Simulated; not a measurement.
# A CdS/MgSe heterostructure: alignment and tunnelling, part 3 of 5

Wanted: offsets, T(E) and decay with thickness for CdS/MgSe. The lead is CdS zinc blende(001) and the layer set into it MgSe zinc blende(001), on a common net of side 4.243 Å (+1.0 % and +0.0 % against typed lattice constants near PBE's). Layer spacings come from each crystal relaxed along the normal on that net, and the joins take bond lengths estimated from both crystals. The first steps treat the bulk crystals alone. r2SCAN has lattice constants of its own, so the true strain differs.

r2SCAN DFT, plane waves, PAW files (the session's first sound run).

So far, slowest decay in the lead, at its filling level (Å⁻¹): step 6 (T(E) of the stack, stack CdS 12 / MgSe 2, barrier thickness …) 0.119.

### 7. T(E) of the stack, stack CdS 12 / MgSe 6, barrier thickness 8.94 Å

Level of this step: r2SCAN DFT, plane waves, PAW files; ballistic transmission by layer matching, the first crystal as both leads.

System of this step: CdS (12) / MgSe (6). The cell holds 18 atoms: 6 Cd, 6 S, 3 Mg and 3 Se. Cell: a = 4.243 Å, b = 4.243 Å, c = 26.037 Å, α = 85.3°, β = 85.3°, γ = 90.0°. Regions: 0: CdS, 12 atoms (6 Cd and 6 S); 1: MgSe, 6 atoms (3 Mg and 3 Se). The structure's axis is c.

A thicker layer on the same net, with the same lead.

input.yaml reads:

```yaml
crystal:
  lattice:
    - [4.243, 0.0, 0.0]
    - [0.0, 4.243, 0.0]
    - [2.1215, 2.1215, 25.8632547598]
  atoms:
    - { symbol: Cd, position: [0.0, 0.0, 0.0] }
    - { symbol: S, position: [0.4725037481, -0.0274962519, 0.0549925037] }
    - { symbol: Cd, position: [0.4450074963, 0.4450074963, 0.1099850074] }
    - { symbol: S, position: [-0.0824887556, 0.4175112444, 0.1649775111] }
    - { symbol: Cd, position: [-0.1099850074, -0.1099850074, 0.2199700148] }
    - { symbol: S, position: [0.3625187407, -0.1374812593, 0.2749625185] }
    - { symbol: Cd, position: [0.3350224889, 0.3350224889, 0.3299550222] }
    - { symbol: S, position: [-0.192473763, 0.307526237, 0.3849475259] }
    - { symbol: Cd, position: [-0.2199700148, -0.2199700148, 0.4399400296] }
    - { symbol: S, position: [0.2525337333, -0.2474662667, 0.4949325333] }
    - { symbol: Cd, position: [0.2250374815, 0.2250374815, 0.549925037] }
    - { symbol: S, position: [-0.3024587704, 0.1975412296, 0.6049175407] }
    - { symbol: Mg, position: [-0.3271770553, -0.3271770553, 0.6543541107] }
    - { symbol: Se, position: [0.1444434287, -0.3555565713, 0.7111131425] }
    - { symbol: Mg, position: [0.1160639128, 0.1160639128, 0.7678721744] }
    - { symbol: Se, position: [-0.4123156032, 0.0876843968, 0.8246312063] }
    - { symbol: Mg, position: [-0.4406951191, -0.4406951191, 0.8813902382] }
    - { symbol: Se, position: [0.030925365, -0.469074635, 0.9381492701] }
kpoints:
  mp_grid: { grid: [6, 6, 1] }
scf:
  occupations: { method: fixed }
  max_iter: 120
hamiltonian:
  xc: r2scan
output:
  eigenvalues: true
  transmission:
    leads: [[5, 7]]
    kpoints: [[0.0, 0.0]]
    e_range: [-1.5, 3.4]
    de: 0.06
  write_potential: true
  write_density: true
  volumetric_format: npy
  elf: true
```

Started as:

```bash
dft run input.yaml --threads 4 --pin off --max-ram 10240MiB --backend cpu --events-out ev --progress --plain --runs-dir out
```

Numbers of over 12 decimals in the logs are rounded to 6 here.

The program printed:

```text
[...]
Crystal: 18 atoms, lattice volume = 465.617 Å³
Basis set: ecut = 500 eV, 11831 PW (Γ), exchange–correlation on 128×128×768 points (64 copies of the dense FFT grid, shifted against one another)
Bands: 141, of which v1, the nominal top of the filled ones, is band 117 counted from 1 (116 counted from 0)
Symmetry: 1 space group operations
k-points: 20 of 36 (time reversal used)
[...]
SCF iter   1: F=—  HF=-77276.014096 eV  |F-HF|=—  |Δ(HF+E_count)|=         —  Δρ=5.82e-3  dr2=1.64e-1  dr2_τ=1.15e-1  ethr=1.77e-3  ⟨swp⟩=5.0  Hψ=8430  notcnv=0  defer=429
[...]
SCF iter   8: F=-77276.130797 eV  HF=-77276.130797 eV  |F-HF|=2.36e-9  |Δ(HF+E_count)|=   1.29e-7  Δρ=2.02e-6  dr2=2.63e-8  dr2_τ=1.31e-9  ethr=4.27e-11  ⟨swp⟩=12.1  Hψ=13606  notcnv=0
SCF 1 converged in 8 iterations: F = -77276.130797 eV  dr2 = 2.63e-8
[...]
transmission: 4 of 35 steps passed
transmission: 8 of 35 steps passed
[...]
transmission: 35 of 35 steps passed
SCF converged after 8 iterations
Free energy (F): -77276.130797 eV
[...]
Internal energy: -77276.130797 eV  (E = F + TS)
E sigma→0 (E₀):  -77276.130797 eV
Fermi energy:    5.494137 eV
[...]
--- Band table (eV; the first three rows and the last of 20) ---
  k-point 0: bands = [... 113 lower, 5.2511, 5.3939, 5.4897, 5.4941, 7.2905, 8.1290, 8.5803, 9.2272, ... 20 higher]
  k-point 1: bands = [... 113 lower, 5.1570, 5.2714, 5.3210, 5.3358, 8.0601, 8.4565, 8.9277, 9.5394, ... 20 higher]
  k-point 2: bands = [... 113 lower, 4.9623, 4.9881, 5.0012, 5.0883, 8.9338, 9.0035, 9.0987, 9.3465, ... 20 higher]
  k-point 19: bands = [... 113 lower, 3.9621, 3.9767, 3.9914, 4.0260, 9.2488, 9.4284, 9.5920, 9.9341, ... 20 higher]
--- Transmission ---
  basis      : 185 plane waves across, 35 finite elements along
  points     : 1, as listed
[...]
channels       : 0.000000e0 a spin
[...]
slowest decay  : 0.1186 /Å at (0.0000, 0.0000)
  junction   : crystal 0 to crystal 0, 8.48 to 31.50 Å
    transmission   : 0.000000e0 a spin
[...]
```

Elapsed: 84 s, on 4 threads of Arm Neoverse V2, shared host; peak memory 3.1 GiB; 5.5 min of CPU time.

This step gave:

```
free energy                      : -77276.1308 eV
Fermi energy                     : 5.494 eV
gap on the k-mesh                : 1.796 eV
potential step in the lower lead : 10.8 meV
```

One spin. Table of transmission, mean over the listed wavevectors by energy, zero at the highest filled level on the SCF mesh:

energy (eV), transmission, mean over the listed wavevectors and a bar:
```
    -1.50       1.14 ############
    -1.32       2.16 ######################
    -1.26       2.93 ##############################
    -1.14       2.10 #####################
    -1.02       1.80 ##################
    -0.84       1.80 ##################
    -0.66       2.47 #########################
    -0.48       1.31 #############
    -0.30       0.70 #######
    -0.18       0.44 #####
     0.00       0.24 ##
     0.18       0.00 
     0.36       0.00 
     0.54       0.00 
     0.66       0.00 
     0.84       0.00 
     1.02       0.00 
     1.20       0.00 
     1.32       0.00 
     1.50       0.00 
     1.68       0.04 
     1.86       0.08 #
     2.04       0.12 #
     2.16       0.14 #
     2.34       0.18 ##
     2.52       0.22 ##
     2.70       0.27 ###
     2.88       0.32 ###
     3.00       0.36 ####
     3.18       0.44 #####
     3.36       0.54 ######
```

Valence density in the ca plane at fractional y = 0.088, with atoms of Mg and Se within 0.2 Å of it. It is the smooth field of the valence electrons, not physical close to the nuclei.

Ten steps, logarithmic in the rise over the least value, from '0' (0 e/Å³) to '9' (12 e/Å³), each cell a mean:
```
97410000000122354310000001223221100000011223
65311000000112344310000001233322100000001244
22222100000011233210000001233322100000001344
12333321000000111111000001122221100000001344
12444431100000001112111111111110000000011234
13444432100000000123322211100000000001122223
12444432100000000123332222100000000112344321
12333321000000000123332232100000001123577521
43222110000000001122222221100000001123588631
86311000000011111111111111110000000112466421
98410000000112233210000001111110000001233221
```
Columns run along c (16.0 Å, from fractional 0.00 to 0.61 of the cell), rows up along a (4.2 Å).

ELF in the ca plane at fractional y = 0.088, with atoms of Mg and Se within 0.2 Å of it. It is the smooth field of the valence electrons, not physical close to the nuclei.

Values, 6 rows by 16 columns, each cell a mean:
```
0.80 0.32 0.09 0.06 0.15 0.64 0.77 0.30 0.04 0.05 0.20 0.67 0.53 0.08 0.06 0.20
0.80 0.34 0.10 0.02 0.26 0.78 0.78 0.61 0.04 0.05 0.64 0.72 0.71 0.35 0.03 0.10
0.52 0.20 0.09 0.09 0.16 0.71 0.82 0.54 0.03 0.06 0.66 0.50 0.60 0.54 0.03 0.03
0.10 0.04 0.24 0.24 0.25 0.27 0.50 0.16 0.05 0.05 0.38 0.81 0.74 0.36 0.02 0.05
0.09 0.03 0.32 0.28 0.42 0.28 0.08 0.02 0.11 0.11 0.29 0.40 0.42 0.07 0.05 0.14
0.48 0.15 0.16 0.20 0.25 0.22 0.24 0.04 0.10 0.13 0.36 0.13 0.08 0.01 0.07 0.23
```
Columns run along c (16.0 Å, from fractional 0.38 to 0.99 of the cell), rows up along a (4.2 Å). Atoms in or near the plane, at fractional coordinates: Mg at (0.77, 0.12), Se at (0.82, 0.59).

Electrostatic potential energy in the ca plane at fractional y = 0.088, with atoms of Mg and Se within 0.2 Å of it. With pseudopotentials it is smooth inside the atoms' cores, unlike the true potential.

Ten even steps from '0' (-22 eV) to '9' (11 eV), each cell a mean:
```
99988888899999998888889999999875457899999999
99986678889999999985237999999988777767999999
99987678888999999961003899999999985333699999
99998888889999999961002799999999973465379999
99999999999999999985115899999999973576369999
88899999999999887888778999999999984344379999
66789999999998753468999999999987787534699999
66789999999998621137899999999864357888999999
77889999999998621126899999999740005799999999
88999999999998742247899999999730003789999999
99999999999999876678999999999850004799999999
```
Columns run along c (16.0 Å, from fractional 0.32 to 0.94 of the cell; values clipped at the 3rd and 97th percentile), rows up along a (4.2 Å). Atoms in or near the plane, at fractional coordinates: Mg at (0.77, 0.12), Se at (0.82, 0.59).

At the listed wavevectors the lead's channels close after +0.06 eV and open again at +1.56 eV (grid energies). At +1.76 eV, 0.2 eV over the upper of these grid energies, the mean transmission is 0.058, and at -0.14 eV it is 0.39. In the worse lead the potential repeats within 11 meV, which the program lets pass.

### 8. Transmission through the layer, stack CdS 12 / MgSe 8, barrier thickness 11.88 Å

System of this step: CdS (12) / MgSe (8). The cell holds 20 atoms: 6 Cd, 6 S, 4 Mg and 4 Se. Cell: a = 4.243 Å, b = 4.243 Å, c = 28.799 Å, α = 90.0°, β = 90.0°, γ = 90.0°. Regions: 0: CdS, 12 atoms (6 Cd and 6 S); 1: MgSe, 8 atoms (4 Mg and 4 Se). The structure's axis is c.

A thicker layer on the same net, with the same lead.

input.yaml reads:

```yaml
crystal:
  lattice:
    - [4.243, 0.0, 0.0]
    - [0.0, 4.243, 0.0]
    - [0.0, 0.0, 28.7992013632]
  atoms:
    - { symbol: Cd, position: [0.0, 0.0, 0.0] }
    - { symbol: S, position: [0.5, 0.0, 0.04938627] }
    - { symbol: Cd, position: [0.5, 0.5, 0.0987725399] }
    - { symbol: S, position: [0.0, 0.5, 0.1481588099] }
    - { symbol: Cd, position: [0.0, 0.0, 0.1975450798] }
    - { symbol: S, position: [0.5, 0.0, 0.2469313498] }
    - { symbol: Cd, position: [0.5, 0.5, 0.2963176197] }
    - { symbol: S, position: [0.0, 0.5, 0.3457038897] }
    - { symbol: Cd, position: [0.0, 0.0, 0.3950901597] }
    - { symbol: S, position: [0.5, 0.0, 0.4444764296] }
    - { symbol: Cd, position: [0.5, 0.5, 0.4938626996] }
    - { symbol: S, position: [0.0, 0.5, 0.5432489695] }
    - { symbol: Mg, position: [0.0, 0.0, 0.5876457077] }
    - { symbol: Se, position: [0.5, 0.0, 0.6386184164] }
    - { symbol: Mg, position: [0.5, 0.5, 0.6895911251] }
    - { symbol: Se, position: [0.0, 0.5, 0.7405638338] }
    - { symbol: Mg, position: [0.0, 0.0, 0.7915365425] }
    - { symbol: Se, position: [0.5, 0.0, 0.8425092512] }
    - { symbol: Mg, position: [0.5, 0.5, 0.8934819599] }
    - { symbol: Se, position: [0.0, 0.5, 0.9444546686] }
kpoints:
  mp_grid: { grid: [6, 6, 1] }
scf:
  occupations: { method: fixed }
  max_iter: 120
hamiltonian:
  xc: r2scan
output:
  eigenvalues: true
  transmission:
    leads: [[5, 7]]
    kpoints: [[0.0, 0.0]]
    e_range: [-1.5, 3.4]
    de: 0.06
  write_potential: true
  write_density: true
  volumetric_format: npy
```

The program printed:

```text
[...]
Crystal: 20 atoms, lattice volume = 518.473 Å³
Basis set: ecut = 500 eV, 13177 PW (Γ), exchange–correlation on 128×128×864 points (64 copies of the dense FFT grid, shifted against one another)
Bands: 156, of which v1, the nominal top of the filled ones, is band 130 counted from 1 (129 counted from 0)
Symmetry: 4 space group operations
[...]
k-points: 16 of 36
[...]
k-point 15: bands = [... 126 lower, 3.8635, 3.8768, 3.8848, 3.8958, 9.1025, 9.1228, 9.6697, 9.6795, ... 22 higher]
--- Transmission ---
  basis      : 185 plane waves across, 39 finite elements along
  points     : 1, as listed
[...]
channels       : 0.000000e0 a spin
[...]
slowest decay  : 0.1188 /Å at (0.0000, 0.0000)
  junction   : crystal 0 to crystal 0, 8.48 to 34.44 Å
    transmission   : 0.000000e0 a spin
[...]
[key lines of the parts left out:]
SCF converged after 8 iterations
Free energy (F): -84683.597750 eV
Fermi energy:    5.347098 eV
```

Wall time 79 s (4 threads); peak memory 3.4 GiB; 5.2 min of CPU time.

At the listed wavevectors the lead's channels close after +0.06 eV and open again at +1.56 eV (grid energies). At +1.76 eV, 0.2 eV over the upper of these grid energies, the mean transmission is 0.016, and at -0.14 eV it is 0.21. In the worse lead the potential repeats within 9.7 meV, which the program lets pass.

### 9. Transmission through the layer, stack CdS 12 / MgSe 10, barrier thickness 14.81 Å

System of this step: CdS (12) / MgSe (10). The cell holds 22 atoms: 6 Cd, 6 S, 5 Mg and 5 Se. Cell: a = 4.243 Å, b = 4.243 Å, c = 31.877 Å, α = 86.2°, β = 86.2°, γ = 90.0°. Regions: 0: CdS, 12 atoms (6 Cd and 6 S); 1: MgSe, 10 atoms (5 Mg and 5 Se). The structure's axis is c.

A thicker layer on the same net, with the same lead.

input.yaml reads:

```yaml
crystal:
  lattice:
    - [4.243, 0.0, 0.0]
    - [0.0, 4.243, 0.0]
    - [2.1215, 2.1215, 31.7351479665]
  atoms:
    - { symbol: Cd, position: [0.0, 0.0, 0.0] }
    - { symbol: S, position: [0.4775913266, -0.0224086734, 0.0448173468] }
    - { symbol: Cd, position: [0.4551826532, 0.4551826532, 0.0896346937] }
    - { symbol: S, position: [-0.0672260202, 0.4327739798, 0.1344520405] }
    - { symbol: Cd, position: [-0.0896346937, -0.0896346937, 0.1792693873] }
    - { symbol: S, position: [0.3879566329, -0.1120433671, 0.2240867341] }
    - { symbol: Cd, position: [0.3655479595, 0.3655479595, 0.268904081] }
    - { symbol: S, position: [-0.1568607139, 0.3431392861, 0.3137214278] }
    - { symbol: Cd, position: [-0.1792693873, -0.1792693873, 0.3585387746] }
    - { symbol: S, position: [0.2983219393, -0.2016780607, 0.4033561215] }
    - { symbol: Cd, position: [0.2759132659, 0.2759132659, 0.4481734683] }
    - { symbol: S, position: [-0.2464954076, 0.2535045924, 0.4929908151] }
    - { symbol: Mg, position: [-0.2666401159, -0.2666401159, 0.5332802319] }
    - { symbol: Se, position: [0.2102313752, -0.2897686248, 0.5795372496] }
    - { symbol: Mg, position: [0.1871028663, 0.1871028663, 0.6257942673] }
    - { symbol: Se, position: [-0.3360256425, 0.1639743575, 0.672051285] }
    - { symbol: Mg, position: [-0.3591541514, -0.3591541514, 0.7183083028] }
    - { symbol: Se, position: [0.1177173398, -0.3822826602, 0.7645653205] }
    - { symbol: Mg, position: [0.0945888309, 0.0945888309, 0.8108223382] }
    - { symbol: Se, position: [-0.428539678, 0.071460322, 0.8570793559] }
    - { symbol: Mg, position: [-0.4516681868, -0.4516681868, 0.9033363736] }
    - { symbol: Se, position: [0.0252033043, -0.4747966957, 0.9495933913] }
kpoints:
  mp_grid: { grid: [6, 6, 1] }
scf:
  occupations: { method: fixed }
  max_iter: 120
hamiltonian:
  xc: r2scan
output:
  eigenvalues: true
  dos: { projected: true, e_range: [-5, 7], de: 0.05 }
  transmission:
    leads: [[5, 7]]
    kpoints: [[0.0, 0.0]]
    e_range: [-1.5, 3.4]
    de: 0.06
  write_potential: true
  write_density: true
  volumetric_format: npy
checkpoint:
  write: b10.run
  compress: false
  write_wavefunctions: false
```

The program printed:

```text
[...]
Crystal: 22 atoms, lattice volume = 571.329 Å³
Basis set: ecut = 500 eV, 14499 PW (Γ), exchange–correlation on 128×128×960 points (64 copies of the dense FFT grid, shifted against one another)
Bands: 172, of which v1, the nominal top of the filled ones, is band 143 counted from 1 (142 counted from 0)
Symmetry: 1 space group operations
k-points: 20 of 36 (time reversal used)
[...]
k-point 19: bands = [... 139 lower, 3.7666, 3.7779, 3.7798, 3.7986, 8.9390, 9.0426, 9.2270, 9.4545, ... 25 higher]
--- Transmission ---
  basis      : 185 plane waves across, 43 finite elements along
  points     : 1, as listed
[...]
channels       : 0.000000e0 a spin
[...]
slowest decay  : 0.1189 /Å at (0.0000, 0.0000)
  junction   : crystal 0 to crystal 0, 8.48 to 37.37 Å
    transmission   : 0.000000e0 a spin
[...]
[key lines of the parts left out:]
SCF converged after 8 iterations
Free energy (F): -92091.064597 eV
Fermi energy:    5.231406 eV
```

Wall time 2.1 min (4 threads); peak memory 4.2 GiB.

One spin. Table of transmission, mean over the listed wavevectors by energy, zero at the highest filled level on the SCF mesh:

energy (eV), transmission, mean over the listed wavevectors and a bar:
```
    -1.50       0.90 #########
    -1.38       1.94 ####################
    -1.32       1.39 ##############
    -1.14       2.63 ##########################
    -1.02       1.78 ##################
    -0.84       2.42 ########################
    -0.78       2.98 ##############################
    -0.66       1.96 ####################
    -0.48       2.06 #####################
    -0.30       0.30 ###
    -0.18       0.14 #
     0.00       0.06 #
     0.18       0.00 
     0.36       0.00 
     0.54       0.00 
     0.66       0.00 
     0.84       0.00 
     1.02       0.00 
     1.20       0.00 
     1.32       0.00 
     1.50       0.00 
     1.68       0.00 
     1.86       0.01 
     2.04       0.01 
     2.16       0.02 
     2.34       0.02 
     2.52       0.04 
     2.70       0.06 #
     2.88       0.11 #
     3.00       0.17 ##
     3.18       0.33 ###
     3.36       0.64 ######
```

At the listed wavevectors the lead's channels close after +0.06 eV and open again at +1.56 eV (grid energies). At +1.76 eV, 0.2 eV over the upper of these grid energies, the mean transmission is 0.0046, and at -0.14 eV it is 0.11. In the worse lead the potential repeats within 8.8 meV, which the program lets pass.

### 10. Comparing the runs

Times are for 4 threads of Arm Neoverse V2, shared host. The runs compared:

```tsv
no.	barrier thickness (Å)	potential step in the lower lead (meV)	time	memory (GiB)
1	3.07	12.6	49 s	2.1
2	8.94	10.8	84 s	3.1
3	11.88	9.7	79 s	3.4
4	14.81	8.8	2.1 min	4.2
```

The runs together. Transmission, mean over the listed wavevectors against energy, zero at the highest filled level on the SCF mesh:

```tsv
energy (eV)	3.07	8.94	11.88	14.81
-1.380	1.55	1.68	1.91	1.94
-1.260	1.62	2.93	1.72	1.44
-1.200	1.65	2.50	1.71	1.81
-1.140	1.69	2.10	1.85	2.63
-1.020	1.75	1.80	2.56	1.78
-0.960	1.77	1.75	2.98	1.81
-0.780	1.85	1.94	1.89	2.98
-0.660	1.88	2.47	1.73	1.96
-0.600	1.89	1.99	1.86	1.72
-0.540	1.90	1.58	2.36	1.65
-0.480	1.90	1.31	1.68	2.06
-0.420	1.90	1.09	1.07	1.33
-0.180	1.67	0.445	0.239	0.135
0.000	0.667	0.238	0.122	0.0587
0.180	0	0	0	0
0.420	0	0	0	0
0.600	0	0	0	0
0.780	0	0	0	0
1.020	0	0	0	0
1.200	0	0	0	0
1.380	0	0	0	0
1.620	0.480	0.0250	0.00626	0.00168
1.800	0.659	0.0667	0.0190	0.00546
1.980	0.732	0.104	0.0322	0.00988
2.220	0.779	0.151	0.0535	0.0184
2.400	0.800	0.190	0.0750	0.0288
2.580	0.813	0.233	0.105	0.0461
2.820	0.823	0.301	0.167	0.0934
3.000	0.826	0.365	0.242	0.171
3.180	0.825	0.442	0.358	0.334
```

### 11. Band offsets

This step: Band offsets by the line-up of averaged potentials, r2SCAN DFT, plane waves, PAW files.

The middles of both crystals in the thickest stack are taken as bulk-like. The averaged potential there ties each bulk run's band edges to one scale.

align.yaml reads:

```yaml
offset:
  left: { bulk: { run: CdS.run }, window: [4.93, 10.571], period: 2.8446 }
  right: { bulk: { run: MgSe.run }, window: [21.127, 26.064], period: 2.9359 }
  interface: { run: b10.run, axis: 3 }
```

Started as:

```bash
dft align-bands align.yaml -- --threads 4 --pin off
```

The program printed:

```text
valence offset -0.392 eV, conduction offset +1.453 eV (right less left)
  left: levels by r2scan on the potential of r2scan; from 4.93 to 10.57 Å its average varies by 0.0170 eV and climbs by -0.0170; the bulk's density to 0.00 %
  right: levels by r2scan on the potential of r2scan; from 21.13 to 26.06 Å its average varies by 0.0174 eV and climbs by -0.0174; the bulk's density to 0.00 %
  line-up +0.3817 eV
```

It took 0.07 s on 4 threads.

Numbers from this step:

- valence-band offset: -0.3921 eV
- conduction-band offset: 1.453 eV
- line-up of the mean potentials: 0.3817 eV
- climb of the potential across the left window: -0.01702 eV
- climb of the potential across the right window: -0.01740 eV

The valence offset is -0.39 eV. Inside the windows the averaged potential varies by 0.017 eV at most, within the program's limit of 0.03 eV. By hand: the valence edge lies +0.855 eV from the mean potential in the first crystal and +0.081 eV in the second, and the means differ by +0.382 eV across the join, so the offset is (+0.081) − (+0.855) + (+0.382) = -0.392 eV.

### 12. The alignment as a diagram

This step: Band alignment, r2SCAN DFT, plane waves, PAW files.

No new run: the edges on one scale.

Band alignment, in eV, zero at the valence edge of the left side:

```tsv
	conduction bottom	valence top
CdS (r2SCAN)	1.42	0.00
MgSe (r2SCAN)	2.88	-0.39
```

[end of part 3 of 5]

[Logs are printed without paths, hosts, clocks, repeated set-up lines and the standing remarks that a program may print on its own settings, such as how far it seeks lower states.]

[Hosts, paths, dates, database ids (printed as entryN), source tags and the programs' standing remarks are cut or masked in the printed files.]
